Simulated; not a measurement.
# WO2 monolayer (1T): modes against biaxial strain in the plane of the sheet, part 3 of 3

Wanted: the shifts of the zone-centre modes of WO2 monolayer (1T) with strain.

DFT LDA, scalar-relativistic, plane waves, PAW; PAW set soft_1.

So far, highest optical mode at the zone centre (no LO-TO term) (cm⁻¹): step 5 (zone-centre response at rest) 627; step 7 (strain 5 %) 561.

## 8. Relaxation of a member: biaxial strain of -3 % in the plane of the sheet (continued)

The steps of the relaxation:

| step | energy less that of the first step (eV) | largest force component (eV/Å) |
| --- | --- | --- |
| 1 | 0.0000 | 0.3979 |
| 2 | -0.0062 | 0.0217 |
| 3 | -0.0062 | 0.0001 |
| 4 | -0.0062 | 0.0001 |

Forces are held to the 12 operations that the run works with; a distortion that breaks them can't arise in this run.

The atoms that moved most (Å):

| atom | dx | dy | dz | length |
| --- | --- | --- | --- | --- |
| O3 | 0.000 | 0.000 | -0.016 | 0.016 |
| O2 | 0.000 | 0.000 | 0.016 | 0.016 |

The relaxed structure:

```
W O
1.0
     2.76892    0.00000    0.00000
    -1.38446    2.39796    0.00000
     0.00000    0.00000   28.30800
W O
1 2
Direct
  0.00000 0.00000 0.35326
  0.33333 0.66667 0.39673
  0.66667 0.33333 0.30978
```

This step gave:

| Item | Value |
| --- | --- |
| area per atom | 2.213 Å² |

The largest force component left is 0.11 meV/Å.

## 9. Zone-centre modes of the member: biaxial strain of -3 % in the plane of the sheet

The zone-centre modes follow for biaxial strain of -3 % in the plane of the sheet.

input.yaml reads:

```yaml
crystal:
  lattice:
    - [2.7689206996, 0.0, 0.0]
    - [-1.3844603498, 2.3979556669, 0.0]
    - [0.0, 0.0, 28.308]
  atoms:
    - { symbol: W, position: [0.0, 0.0, 0.3532570298] }
    - { symbol: O, position: [0.3333333333, 0.6666666667, 0.3967326661] }
    - { symbol: O, position: [0.6666666667, 0.3333333333, 0.3097813935] }
  periodic: [true, true, false]
kpoints:
  mp_grid: { grid: [18, 18, 1] }
hamiltonian:
  xc: lda
  pseudopotentials: { kind: paw, paw: { folder: soft_1 }, xc_functional: pbe }
scf:
  occupations: { method: methfessel_paxton, width: 0.2 }
output:
  eigenvalues: true
phonons:
  method: dfpt
```

The run is started by

```
> dft run input.yaml --threads 4 --pin off --max-ram 16384MiB --backend cpu --events-out ev --progress --plain --runs-dir out
```

Numbers of over 12 decimals in the logs are rounded to 6 here.

Output:

```text
[...]
Crystal: 3 atoms, lattice volume = 187.958 Å³
Basis set: ecut = 420 eV, 3671 PW (Γ), exchange–correlation on 40×40×384 points (8 copies of the dense FFT grid, shifted against one another)
Bands: 17, of which v1, the nominal top of the filled ones, is band 13 counted from 1 (12 counted from 0)
Symmetry: 12 space group operations
[...]
k-point 2: bands = [... 9 lower, -10.6583, -10.4983, -10.0635, -7.0306, -6.4047, -6.1379, -2.2319, -1.6912]
  k-point 90: bands = [... 9 lower, -12.3718, -11.7574, -10.7195, -6.7288, -5.9940, -3.0068, -1.0670, -0.2885]
[...]
ASR residual: 1.258e-5 → 0.000e0 eV/Å²; symmetrization residual: 1.094e-5 eV/Å²
[...]
ASR residual per site (eV/Å²): 1.26e-5 1.19e-5 1.16e-5
  Γ frequencies (cm⁻¹): 0.00 0.00 0.00 365.34 365.34 435.82 435.82 634.58 648.62
[...]
[key lines of the parts left out:]
SCF converged after 10 iterations
Free energy (F): -11240.879388 eV
Fermi energy:    -6.587080 eV
```

Elapsed: 18 s, on 4 threads of AMD EPYC 9R45, shared host; peak memory 1.1 GiB; 69 s of CPU time.

This step gave:

| Property | Result |
| --- | --- |
| sum-rule residual before enforcement | 1.26e-5 eV/Å² |
| highest optical mode at the zone centre (no LO-TO term) | 648.6 cm⁻¹ |
| lowest optical zone-centre mode | 365.3 cm⁻¹ |

Patterns of degenerate modes are one choice out of their space. Modes at Γ, with each element's share of the kinetic energy:

| mode | frequency (cm⁻¹) | symmetry | W % | O % |
| --- | --- | --- | --- | --- |
| 1 | 0.0 | acoustic | 85 | 15 |
| 2 | 0.0 | acoustic | 85 | 15 |
| 3 | 0.0 | acoustic | 85 | 15 |
| 4 | 365.3 | Eu | 15 | 85 |
| 5 | 365.3 | Eu | 15 | 85 |
| 6 | 435.8 | Eg | 0 | 100 |
| 7 | 435.8 | Eg | 0 | 100 |
| 8 | 634.6 | A2u | 15 | 85 |
| 9 | 648.6 | A1g | 0 | 100 |

The lowest optical mode is real, 365 cm⁻¹, and the highest lies at 648.6 cm⁻¹.

Between step 5 and this run (strain -3 %) the value for the highest optical mode at the zone centre (no LO-TO term) moves from 627 cm⁻¹ to 649 cm⁻¹ (+3 %).

## 10. The series together

The members are set side by side, also those not shown above.

Energies are extrapolated to zero smearing, and E0 is that at rest; the cell is clamped and the atoms are relaxed; all runs use 18×18×1 k points and Methfessel-Paxton smearing of 0.2 eV. State of the crystal along the series:

| strain (%) | E - E0 (meV/atom) |
| --- | --- |
| -3 | 30.46 |
| -2 | 13.18 |
| -1 | 3.222 |
| 0 | 0 |
| 1 | 3.024 |
| 2 | 11.95 |
| 3 | 26.37 |
| 4 | 45.86 |
| 5 | 69.73 |

Optical modes are counted from below at rest and tracked from member to member by their patterns, and modes that stay within 0.3 cm⁻¹ of each other stand once; labels, where given, are those at rest; the cell is clamped and the atoms are relaxed; all runs use 18×18×1 k points and Methfessel-Paxton smearing of 0.2 eV. Optical modes along the series:

```csv
strain (%),optical mode 1 Eu (cm⁻¹),optical mode 2 Eg (cm⁻¹),optical mode 3 A2u (cm⁻¹),optical mode 4 A1g (cm⁻¹)
-3,365.3,435.8,634.6,648.6
-2,363.9,431,617.8,642.1
-1,360.3,420.7,601.6,634.3
0,354.9,411.7,586.4,627.1
1,347.4,404.8,572.1,620.1
2,337.5,397.6,558.5,612.3
3,324.8,386.9,545.2,601.6
4,308.9,371.4,532.8,584.8
5,289.8,354.2,523.2,561.2
```

Value and slope at zero strain of a cubic (a lower polynomial where under five rows exist) through the rows within 2 % of rest. Slopes at rest:

```csv
mode,frequency (cm⁻¹),shift per percent of strain (cm⁻¹)
optical mode 1 Eu,354.9,-6.44
optical mode 2 Eg,411.9,-7.8
optical mode 3 A2u,586.4,-14.68
optical mode 4 A1g,627.2,-6.97
```

## 11. Summary of results

| Quantity | Value |
| --- | --- |
| members | 9 |
| highest optical mode at the zone centre (no LO-TO term), at rest | 627.1 cm⁻¹ |
| optical mode 1 Eu, shift per percent | -6.44 cm⁻¹ |
| optical mode 2 Eg, shift per percent | -7.80 cm⁻¹ |
| optical mode 3 A2u, shift per percent | -14.68 cm⁻¹ |
| optical mode 4 A1g, shift per percent | -6.97 cm⁻¹ |

**Reading.** Within 2 % of rest optical mode 1 Eu and optical mode 2 Eg bend away from a straight line, so a single slope holds only near rest. The fastest shift in the table of slopes is -14.7 cm⁻¹ for each percent (optical mode 3 A2u). These are harmonic frequencies at zero temperature: anharmonic shifts, linewidths and thermal expansion are left out. Spin-orbit coupling is left out, which can matter for the heavy elements here. With no gap, or one that is small against the smearing, the frequencies hang on the k mesh and the smearing, most of all near Kohn anomalies. A semilocal functional can close a gap that the real compound would have, so the metallic treatment may be an artefact of the level. The starting cell was built on a prototype and not taken from a measurement. The PAW files were made for PBE; the program adapts parts of them to the functional of the run, but their partial waves stay those of PBE, an approximation that was not tested in this session. Only the zone centre was solved, so an instability at another wavevector cannot show here.

[Logs are printed without paths, hosts, clocks, repeated set-up lines and the standing remarks that a program may print on its own settings, such as how far it seeks lower states.]

[Hosts, paths, dates, database ids (printed as entryN), source tags and the programs' standing remarks are cut or masked in the printed files.]
